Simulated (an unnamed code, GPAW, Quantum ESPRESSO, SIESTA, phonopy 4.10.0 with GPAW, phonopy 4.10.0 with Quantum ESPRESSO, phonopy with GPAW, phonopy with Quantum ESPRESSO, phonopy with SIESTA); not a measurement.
## LiBeH3 (Pm-3m): phonons from several programs

Wanted: supercells of LiBeH3 (Pm-3m) of one size, with several sources of forces.

Calculated with Quantum ESPRESSO 7.5; DFT LDA, scalar-relativistic, plane waves, JTH PAW pseudopotentials (first level).

This is a report of a sequence of runs, with most program output left out.

The structure was built from a prototype and need not be the compound's stable phase.

### 1. Set-up

Symmetry: Pm-3m, No. 221, cubic system. Conventional cell: a = 3.528 Å, b = 3.528 Å, c = 3.528 Å, α = 90.00°, β = 90.00°, γ = 90.00°. Nearest to Li lie 12 H at 2.49 Å. Nearest to Be lie 6 H at 1.76 Å. Nearest to H lie 2 Be at 1.76 Å. Farther neighbours are not listed.

### 2. A probe with smearing

A cheap run with smearing and empty bands tells whether the crystal has a gap, which sets the smearing width and the k meshes later on.

This step: DFT LDA, scalar-relativistic, plane waves, PAW; PAW set soft_1 (unnamed code).

Contents of input.yaml:

```yaml
crystal:
  lattice:
    - [3.528, 0.0, 0.0]
    - [0.0, 3.528, 0.0]
    - [0.0, 0.0, 3.528]
  atoms:
    - { symbol: Li, position: [0.0, 0.0, 0.0] }
    - { symbol: Be, position: [0.5, 0.5, 0.5] }
    - { symbol: H, position: [0.5, 0.5, 0.0] }
    - { symbol: H, position: [0.5, 0.0, 0.5] }
    - { symbol: H, position: [0.0, 0.5, 0.5] }
kpoints:
  mp_grid: { grid: [6, 6, 6] }
hamiltonian:
  xc: lda
  pseudopotentials: { kind: paw, paw: { folder: soft_1 }, xc_functional: pbe }
scf:
  occupations: { method: gaussian, width: 0.1 }
output:
  forces: true
  stress: true
  eigenvalues: true
```

On the command line:

```console
dft run input.yaml --threads 4 --pin off --max-ram 9216MiB --backend cpu --events-out ev --progress --plain --runs-dir out
```

The job ended after 0.93 s (4 threads of AMD EPYC 9B45 (Zen 5), shared host; peak memory 0.32 GiB; 1.1 s of CPU time).

Numbers from this step:

```yaml
pressure: -13.83 GPa
volume_per_atom: 8.782 Å³
gap_on_the_k_mesh: 0.3496 eV
```

A gap of 0.35 eV opens on this mesh, so the crystal is taken as an insulator; the start stands at -14 GPa.

### 3. Relaxing the cell, Quantum ESPRESSO LDA

A level has its own equilibrium cell, which is sought here; levels that aren't relaxed below take the first one's cell. Plane waves with JTH PAW potentials: the basis doesn't move with the atoms and converges with the cutoff.

This step: DFT LDA, scalar-relativistic, plane waves, JTH PAW pseudopotentials (Quantum ESPRESSO 7.5).

Contents of relax.py:

```python
import os
import numpy as np
from ase.io import read, write
from ase.calculators.espresso import Espresso, EspressoProfile
from ase.constraints import FixSymmetry
from ase.optimize import BFGS
from ase.filters import FrechetCellFilter

def calculator(label):
    return Espresso(profile=EspressoProfile(command='mpirun -n 4 pw.x -nk 4', pseudo_dir=os.path.abspath('pseudo')), directory=label,
                    pseudopotentials={'Li': 'Li.upf', 'Be': 'Be.upf', 'H': 'H.upf'}, kpts=(8, 8, 8),
                    input_data=dict(ecutwfc=68.0, ecutrho=340.0, occupations='smearing', smearing='gaussian', degauss=0.002, conv_thr=1e-10,
                                    mixing_beta=0.7, electron_maxstep=200, tprnfor=True, tstress=True))

atoms = read('POSCAR')
atoms.set_constraint(FixSymmetry(atoms, symprec=1e-3))
atoms.calc = calculator('relax')
opt = BFGS(FrechetCellFilter(atoms), trajectory='relax.traj')
if not opt.run(fmax=0.002, steps=80):
    raise RuntimeError('relaxation not converged')
print('cell', atoms.cell.cellpar().round(4), 'volume per atom', round(atoms.get_volume() / len(atoms), 4))
```

Contents of POSCAR:

```
Li Be H 
 1.0000000000000000
     3.5280000000000000    0.0000000000000000    0.0000000000000000
     0.0000000000000000    3.5280000000000000    0.0000000000000000
     0.0000000000000000    0.0000000000000000    3.5280000000000000
 Li  Be  H  
   1   1   3
Direct
  0.0000000000000000  0.0000000000000000  0.0000000000000000
  0.5000000000000000  0.5000000000000000  0.5000000000000000
  0.5000000000000000  0.5000000000000000  0.0000000000000000
  0.5000000000000000  0.0000000000000000  0.5000000000000000
  0.0000000000000000  0.5000000000000000  0.5000000000000000
```

On the command line:

```console
python relax.py
```

Relaxation path:

```tsv
step	energy less that of the first step (eV)	volume (Å³)
1	0.0000	43.91
2	-0.0244	43.63
3	-0.4101	38.69
4	-0.6578	34.32
5	-0.7439	30.44
6	-0.7439	30.48
```

```tsv
conventional cell, symmetrised	before	after	change
a (Å)	3.528	3.124	-11.5 %
b (Å)	3.528	3.124	-11.5 %
c (Å)	3.528	3.124	-11.5 %
volume (Å³/atom)	8.78	6.10	-30.6 %
```

Final coordinates:

```xyz
5
Lattice="3.1238 0.0000 0.0000 0.0000 3.1238 0.0000 0.0000 0.0000 3.1238" Properties=species:S:1:pos:R:3 pbc="T T T"
Li    0.0000    0.0000    0.0000
Be    1.5619    1.5619    1.5619
H     1.5619    1.5619    0.0000
H     1.5619    0.0000    1.5619
H     0.0000    1.5619    1.5619
```

Numbers from this step:

| Quantity | Value |
| --- | --- |
| volume per atom | 6.097 Å³ |

The cutoff is raised for this step, since the stress converges more slowly than the forces and a low one would shrink the cell.

### 4. Displaced cells, Quantum ESPRESSO LDA (own cell)

Moving one atom of a 2×2×2 supercell by 0.02 Å and reading all forces gives a row of force constants; symmetry keeps the number of cells small.

Contents of forces.py:

```python
import os
import numpy as np
from ase.io import read, write
from ase.calculators.espresso import Espresso, EspressoProfile
from glob import glob

def calculator(label):
    return Espresso(profile=EspressoProfile(command='mpirun -n 4 pw.x -nk 4', pseudo_dir=os.path.abspath('pseudo')), directory=label,
                    pseudopotentials={'Li': 'Li.upf', 'Be': 'Be.upf', 'H': 'H.upf'}, kpts=(4, 4, 4),
                    input_data=dict(ecutwfc=50.0, ecutrho=250.0, occupations='smearing', smearing='gaussian', degauss=0.002, conv_thr=1e-10,
                                    mixing_beta=0.7, electron_maxstep=200, tprnfor=True, tstress=False))

forces = []
for name in sorted(glob('POSCAR-*')):
    atoms = read(name, format='vasp')
    atoms.calc = calculator(name.replace('POSCAR', 'disp'))
    forces.append(atoms.get_forces())
    print(name, 'energy', round(atoms.get_potential_energy(), 6), 'eV  largest force', round(float(abs(forces[-1]).max()), 5), 'eV/A', flush=True)
np.save('forces.npy', np.array(forces))
```

Contents of POSCAR:

```
Li Be H 
 1.0000000000000000
     3.1238459999999990    0.0000000000000000    0.0000000000000000
     0.0000000000000000    3.1238459999999990    0.0000000000000000
     0.0000000000000000    0.0000000000000000    3.1238459999999990
 Li  Be  H  
   1   1   3
Direct
  0.0000000000000000  0.0000000000000000  0.0000000000000000
  0.5000000000000000  0.5000000000000000  0.5000000000000000
  0.5000000000000000  0.5000000000000000  0.0000000000000000
  0.5000000000000000  0.0000000000000000  0.5000000000000000
  0.0000000000000000  0.5000000000000000  0.5000000000000000
```

Contents of displace.py:

```python
import phonopy
from phonopy.interface.calculator import read_crystal_structure, write_supercells_with_displacements

cell, info = read_crystal_structure('POSCAR', interface_mode='vasp')
ph = phonopy.Phonopy(cell, supercell_matrix=[2, 2, 2], primitive_matrix='P')
ph.generate_displacements(distance=0.02)
write_supercells_with_displacements('vasp', ph.supercell, ph.supercells_with_displacements)
ph.save('phonopy_disp.yaml')
print(len(ph.supercells_with_displacements), 'displaced supercells of', len(ph.supercell), 'atoms')
```

On the command line:

```console
python displace.py
python forces.py
```

The largest force components lie between 0.021 and 0.16 eV/Å. The forces are taken at 50 Ry, well under the cutoff of the relaxation, so they carry a larger basis error.

### 5. Force constants by phonopy, Quantum ESPRESSO LDA (own cell)

Forces over shifts give the constants, symmetry fills in the rest, and the drift of the forces is removed so that the acoustic modes vanish at Γ. Only wavevectors that fit the supercell are exact.

Contents of phonons.py:

```python
import numpy as np
import phonopy

ph = phonopy.load('phonopy_disp.yaml', produce_fc=False, is_nac=False)
f = np.load('forces.npy')
ph.forces = f - f.mean(axis=1, keepdims=True)
ph.produce_force_constants()
ph.symmetrize_force_constants()
ph.run_mesh([2, 2, 2], is_gamma_center=True)
for q, w, x in zip(ph.mesh.qpoints, ph.mesh.weights, ph.mesh.frequencies):
    print('q', np.round(q, 4), 'weight', w, 'THz', np.round(x, 3))
ph.run_mesh([15, 15, 15], is_gamma_center=True)
ph.run_thermal_properties(temperatures=[100, 300], cutoff_frequency=0.05)
for t, F, S, C in zip(*ph.thermal_properties.thermal_properties):
    print(f'T {t:.0f} K  F {F:.3f} kJ/mol  S {S:.3f} J/K/mol  Cv {C:.3f} J/K/mol')
```

On the command line:

```console
python phonons.py
```

Numbers from this step:

| Quantity | Value |
| --- | --- |
| share of modes beyond 3i cm⁻¹ on the dense interpolated mesh | 0.0469 |
| lowest frequency on the path | -606.8 cm⁻¹ |
| highest optical zone-centre mode (no LO-TO term) | 1450 cm⁻¹ |
| lowest optical zone-centre mode | 120.5 cm⁻¹ |
| lowest mode on the q mesh (acoustic ones at the zone centre apart) | -606.8 cm⁻¹ |

No LO-TO term; unit eigenvectors of the mass-weighted matrix. The modes at Γ (shares of kinetic energy by element, %):

```tsv
mode	frequency (cm⁻¹)	symmetry	Li %	Be %	H %
1	0.0	T1u	37	47	16
2	0.0	T1u	37	47	16
3	0.0	T1u	37	47	16
4	120.5	T1u	62	21	17
5	120.5	T1u	62	21	17
6	120.5	T1u	62	21	17
7	580.6	T1u	1	31	68
8	580.6	T1u	1	31	68
9	580.6	T1u	1	31	68
10	807.6	T2u	0	0	100
11	807.6	T2u	0	0	100
12	807.6	T2u	0	0	100
13	1449.6	T1u	0	1	99
14	1449.6	T1u	0	1	99
15	1449.6	T1u	0	1	99
```

Displacements in mode 4 (120.5 cm⁻¹), the largest set to 1:
```
Li1 -0.05  1.00  0.91
Be2  0.02 -0.51 -0.46
H3   0.04 -0.83 -0.62
H4   0.04 -0.68 -0.76
H5   0.03 -0.83 -0.76
```

Displacements in mode 8 (580.6 cm⁻¹), the largest set to 1:
```
Li1  0.01  0.02 -0.07
Be2 -0.03 -0.11  0.34
H3   0.08  0.32 -0.58
H4   0.08  0.18 -1.00
H5   0.05  0.32 -1.00
```

Frequencies (cm⁻¹) at each irreducible wavevector; negative means imaginary. Frequencies by wavevector:

```tsv
q (fractions)	star	mode 1	mode 2	mode 3	mode 4	mode 13	mode 14	mode 15
0 0 0	1	0	0	0	120.5	1450	1450	1450
-0.5 0 0	3	107.8	107.8	319.8	319.8	1436	1436	1738
-0.5 -0.5 0	3	-606.8	128.2	183.7	183.7	1313	1414	1828
-0.5 -0.5 -0.5	1	-569.2	-569.2	-569.2	165.7	1436	1436	1891
```

Phonopy, no LO-TO term. Phonon branches along the path, in cm⁻¹:

```tsv
point	branch 1	branch 2	branch 3	branch 4	branch 12	branch 13	branch 14	branch 15
Γ	0	0	0	120	808	1450	1450	1450
halfway	99	99	232	244	817	1442	1442	1589
X	108	108	320	320	988	1436	1436	1738
halfway	-182	118	148	243	1029	1388	1425	1773
M	-607	128	184	184	1036	1313	1414	1828
halfway	110	144	209	281	954	1423	1433	1671
Γ	0	0	0	120	808	1450	1450	1450
halfway	161	161	166	278	950	1423	1423	1728
R	-569	-569	-569	166	1023	1436	1436	1891
halfway	-157	-144	136	164	1032	1398	1424	1803
X	108	108	320	320	988	1436	1436	1738
jump to R	-569	-569	-569	166	1023	1436	1436	1891
halfway	-588	-113	-113	148	1029	1376	1436	1851
M	-607	128	184	184	1036	1313	1414	1828
```

The phonon density of states has structure finer than the step of the table below, so its rows give means over 50 cm⁻¹, whole bins alone (the curve runs from -610 to 1956 cm⁻¹). Peaks (cm⁻¹: height): Be 358.4: 0.00877, 471.3: 0.00711, 616.5: 0.00964; H 632.7: 0.0102, 1019.9: 0.0153, 1423.2: 0.0307, 1778.2: 0.00536; Li 132.5: 0.0240.

Phonopy on the run's constants, 19x19x19 mesh, Gaussian sigma 18.3 cm-1. Phonon density of states against wavenumber; means over each step; values in 1/cm⁻¹/cell:

```tsv
wavenumber (cm⁻¹)	Be	H	Li
-550	5.6e-6	0.00160	0
-500	1.6e-5	0.00179	0
-450	2.1e-5	0.00141	0
-400	3.9e-5	0.00175	0
-350	4.3e-5	0.00141	0
-300	4.3e-5	9.1e-4	0
-250	5.4e-5	9.3e-4	1.4e-6
-200	1.1e-4	0.00151	9.7e-6
-150	8.2e-5	9.4e-4	1.2e-5
-100	6.9e-5	5.1e-4	1.4e-5
-50	1.3e-5	9.7e-5	1.4e-6
0	1.7e-5	7.2e-5	1.2e-5
50	1.3e-4	1.7e-4	7.5e-4
100	6.0e-4	5.6e-4	0.0126
150	0.00119	5.9e-4	0.0226
200	0.00194	0.00128	0.0150
250	0.00302	0.00279	0.00456
300	0.00565	0.00310	0.00175
350	0.00829	0.00236	7.8e-4
400	0.00681	0.00237	4.0e-4
450	0.00634	0.00219	4.3e-4
500	0.00580	0.00230	3.0e-4
550	0.00368	0.00238	9.7e-5
600	0.00821	0.00758	2.0e-4
650	0.00419	0.00953	1.4e-4
700	8.2e-4	0.00807	4.2e-5
750	3.1e-4	0.00718	1.6e-5
800	2.6e-4	0.00624	1.8e-5
850	3.7e-4	0.00754	3.5e-5
900	5.6e-4	0.00968	6.3e-5
950	5.0e-4	0.0105	5.4e-5
1000	4.6e-4	0.0136	3.1e-5
1050	1.7e-4	0.00656	8.1e-6
1100	1.9e-6	1.4e-4	0
1150	0	0	0
1200	0	0	0
1250	0	2.6e-6	0
1300	0	4.3e-4	0
1350	1.7e-6	0.00351	4.9e-6
1400	7.2e-5	0.0181	1.5e-5
1450	9.8e-5	0.0173	5.9e-6
1500	2.5e-6	9.7e-4	0
1550	0	7.0e-4	0
1600	0	0.00106	0
1650	0	0.00164	0
1700	0	0.00293	3.9e-6
1750	0	0.00497	8.7e-6
1800	0	0.00511	3.2e-7
1850	0	0.00265	0
1900	0	3.8e-4	0
```

The thermal lines of the log leave the imaginary modes out and are not taken as results.

The lowest mode on the 2×2×2 mesh, acoustic ones at Γ apart, is imaginary, 607i cm⁻¹.

### 6. The level's own cell, GPAW LDA

A level has its own equilibrium cell, which is sought here; levels that aren't relaxed below take the first one's cell. Plane waves don't move with the atoms and converge with the cutoff; the PAW setups add fixed atomic parts.

This step: DFT LDA, scalar-relativistic, plane waves, GPAW PAW setups (GPAW 26.7.0).

Contents of relax.py:

```python
import os
import numpy as np
from ase.io import read, write
from gpaw import GPAW, PW, FermiDirac
from ase.constraints import FixSymmetry
from ase.optimize import BFGS
from ase.filters import FrechetCellFilter

def calculator(label):
    return GPAW(mode=PW(850), xc='LDA', kpts={'size': (10, 10, 10), 'gamma': True}, occupations=FermiDirac(0.01),
                convergence={'forces': 1e-4, 'density': 1e-7}, maxiter=200, txt=label + '.txt')

atoms = read('POSCAR')
atoms.set_constraint(FixSymmetry(atoms, symprec=1e-3))
atoms.calc = calculator('relax')
opt = BFGS(FrechetCellFilter(atoms), trajectory='relax.traj')
if not opt.run(fmax=0.002, steps=80):
    raise RuntimeError('relaxation not converged')
print('cell', atoms.cell.cellpar().round(4), 'volume per atom', round(atoms.get_volume() / len(atoms), 4))
```

POSCAR is that of step 4.

On the command line:

```console
mpirun -n 4 gpaw python relax.py
```

Step by step:

```tsv
step	energy less that of the first step (eV)	volume (Å³)
1	0.0000	30.48
2	0.0000	30.49
3	-0.0009	30.83
```

```tsv
conventional cell, symmetrised	before	after	change
a (Å)	3.124	3.136	+0.4 %
b (Å)	3.124	3.136	+0.4 %
c (Å)	3.124	3.136	+0.4 %
volume (Å³/atom)	6.10	6.17	+1.2 %
```

Final coordinates:

```xyz
5
Lattice="3.1358 0.0000 0.0000 0.0000 3.1358 0.0000 0.0000 0.0000 3.1358" Properties=species:S:1:pos:R:3 pbc="T T T"
Li    0.0000    0.0000    0.0000
Be    1.5679    1.5679    1.5679
H     1.5679    1.5679    0.0000
H     1.5679    0.0000    1.5679
H     0.0000    1.5679    1.5679
```

Numbers from this step:

* volume per atom: 6.167 Å³

Its volume is 1.2 % above that of the first level. The cutoff is raised for this step, since the stress converges more slowly than the forces and a low one would shrink the cell.

### 7. Forces on displaced supercells, GPAW LDA (own cell)

Contents of forces.py:

```python
import os
import numpy as np
from ase.io import read, write
from gpaw import GPAW, PW, FermiDirac
from glob import glob
from ase.parallel import parprint, world

def calculator(label):
    return GPAW(mode=PW(650), xc='LDA', kpts={'size': (5, 5, 5), 'gamma': True}, occupations=FermiDirac(0.01),
                convergence={'forces': 1e-4, 'density': 1e-7}, maxiter=200, txt=label + '.txt')

forces = []
for name in sorted(glob('POSCAR-*')):
    atoms = read(name, format='vasp')
    atoms.calc = calculator(name.replace('POSCAR', 'disp'))
    forces.append(atoms.get_forces())
    parprint(name, 'energy', round(atoms.get_potential_energy(), 6), 'eV  largest force', round(float(abs(forces[-1]).max()), 5), 'eV/A', flush=True)
if world.rank == 0:
    np.save('forces.npy', np.array(forces))
```

Contents of POSCAR:

```
Li Be H 
 1.0000000000000000
     3.1357756999999991    0.0000000000000000    0.0000000000000000
     0.0000000000000000    3.1357756999999991    0.0000000000000000
     0.0000000000000000    0.0000000000000000    3.1357756999999991
 Li  Be  H  
   1   1   3
Direct
  0.0000000000000000  0.0000000000000000  0.0000000000000000
  0.5000000000000000  0.5000000000000000  0.5000000000000000
  0.5000000000000000  0.5000000000000000  0.0000000000000000
  0.5000000000000000  0.0000000000000000  0.5000000000000000
  0.0000000000000000  0.5000000000000000  0.5000000000000000
```

displace.py is that of step 4.

On the command line:

```console
python displace.py
mpirun -n 4 gpaw python forces.py
```

Numbers from this step:

```yaml
net_force_left_over_by_displaced_cell: 0, 0, 0 eV/Å
```

The largest force components lie between 0.021 and 0.15 eV/Å. The forces are taken at 650 eV, well under the cutoff of the relaxation, so they carry a larger basis error.

### 8. From forces to phonons, GPAW LDA (own cell)

phonons.py is that of step 5.

On the command line:

```console
python phonons.py
```

Numbers from this step:

| Quantity | Value |
| --- | --- |
| share of modes beyond 3i cm⁻¹ on the dense interpolated mesh | 0.0461 |
| lowest frequency on the path | -586.3 cm⁻¹ |
| highest optical zone-centre mode (no LO-TO term) | 1428 cm⁻¹ |
| lowest optical zone-centre mode | 127.3 cm⁻¹ |
| lowest mode on the q mesh (acoustic ones at the zone centre apart) | -586.3 cm⁻¹ |

No LO-TO term; unit eigenvectors of the mass-weighted matrix. The modes at Γ (shares of kinetic energy by element, %):

```tsv
mode	frequency (cm⁻¹)	symmetry	Li %	Be %	H %
1	0.0	T1u	37	47	16
2	0.0	T1u	37	47	16
3	0.0	T1u	37	47	16
4	127.3	T1u	62	21	17
5	127.3	T1u	62	21	17
6	127.3	T1u	62	21	17
7	566.4	T1u	1	31	68
8	566.4	T1u	1	31	68
9	566.4	T1u	1	31	68
10	805.2	T2u	0	0	100
11	805.2	T2u	0	0	100
12	805.2	T2u	0	0	100
13	1428.0	T1u	0	1	99
14	1428.0	T1u	0	1	99
15	1428.0	T1u	0	1	99
```

Frequencies (cm⁻¹) at each irreducible wavevector; negative means imaginary. Frequencies by wavevector:

```tsv
q (fractions)	star	mode 1	mode 2	mode 3	mode 4	mode 13	mode 14	mode 15
0 0 0	1	0	0	0	127.3	1428	1428	1428
-0.5 0 0	3	112.1	112.1	314.6	314.6	1413	1413	1722
-0.5 -0.5 0	3	-586.3	129.7	185.6	185.6	1283	1389	1814
-0.5 -0.5 -0.5	1	-549.5	-549.5	-549.5	170.5	1411	1411	1880
```

Phonopy, no LO-TO term. The phonon branches at the labelled points (cm⁻¹):

```tsv
point	branch 1	branch 2	branch 3	branch 4	branch 12	branch 13	branch 14	branch 15
Γ	0	0	0	127	805	1428	1428	1428
halfway	103	103	232	243	811	1420	1420	1570
X	112	112	315	315	984	1413	1413	1722
halfway	-141	121	152	242	1026	1363	1401	1758
M	-586	130	186	186	1034	1283	1389	1814
halfway	113	144	210	290	950	1399	1410	1654
Γ	0	0	0	127	805	1428	1428	1428
halfway	162	162	167	286	946	1399	1399	1713
R	-550	-550	-550	170	1020	1411	1411	1880
halfway	-114	-86	138	168	1029	1372	1399	1790
X	112	112	315	315	984	1413	1413	1722
jump to R	-550	-550	-550	170	1020	1411	1411	1880
halfway	-568	-32	-32	152	1027	1348	1411	1839
M	-586	130	186	186	1034	1283	1389	1814
```

The phonon density of states has structure finer than the step of the table below, so its rows give means over 100 cm⁻¹, whole bins alone (the curve runs from -589 to 1944 cm⁻¹). Peaks (cm⁻¹: height): Be 351.0: 0.00889, 478.4: 0.00718, 605.9: 0.00967; H 621.9: 0.0103, 1004.3: 0.0149, 1402.6: 0.0306, 1753.2: 0.00524; Li 127.9: 0.0238.

Phonopy on the run's constants, 19x19x19 mesh, Gaussian sigma 18.1 cm-1. Phonon density of states against wavenumber; means over each step; values in 1/cm⁻¹/cell:

```tsv
wavenumber (cm⁻¹)	Be	H	Li
-500	1.2e-5	0.00170	0
-400	3.4e-5	0.00155	0
-300	4.6e-5	0.00109	0
-200	8.2e-5	0.00108	7.7e-6
-100	7.4e-5	7.1e-4	1.9e-5
0	4.2e-5	1.4e-4	4.2e-5
100	6.4e-4	4.5e-4	0.0118
200	0.00198	0.00118	0.0150
300	0.00614	0.00310	0.00194
400	0.00697	0.00225	5.2e-4
500	0.00523	0.00223	2.9e-4
600	0.00651	0.00742	1.7e-4
700	9.7e-4	0.00814	4.4e-5
800	2.7e-4	0.00673	1.8e-5
900	5.1e-4	0.00953	5.2e-5
1000	3.9e-4	0.0118	2.7e-5
1100	1.3e-5	5.7e-4	1.1e-7
1200	0	3.8e-6	0
1300	5.6e-7	0.00209	1.9e-6
1400	6.9e-5	0.0176	1.2e-5
1500	1.7e-6	8.1e-4	0
1600	0	0.00124	0
1700	0	0.00355	6.9e-6
1800	0	0.00425	1.1e-6
```

The thermal lines of the log leave the imaginary modes out and are not taken as results.

The highest mode goes from 1891 cm⁻¹ in the first level to 1880 cm⁻¹, in a cell 1.2 % larger, which alone would push it that way.

(Continued in part 2 of 2.)

[Host names and launcher messages were left out of these logs when they were recorded.]

[Logs are printed without paths, hosts, clocks, repeated set-up lines and the standing remarks that a program may print on its own settings, such as how far it seeks lower states.]

[Hosts, paths, dates, database ids (printed as entryN), source tags and the programs' standing remarks are cut or masked in the printed files.]
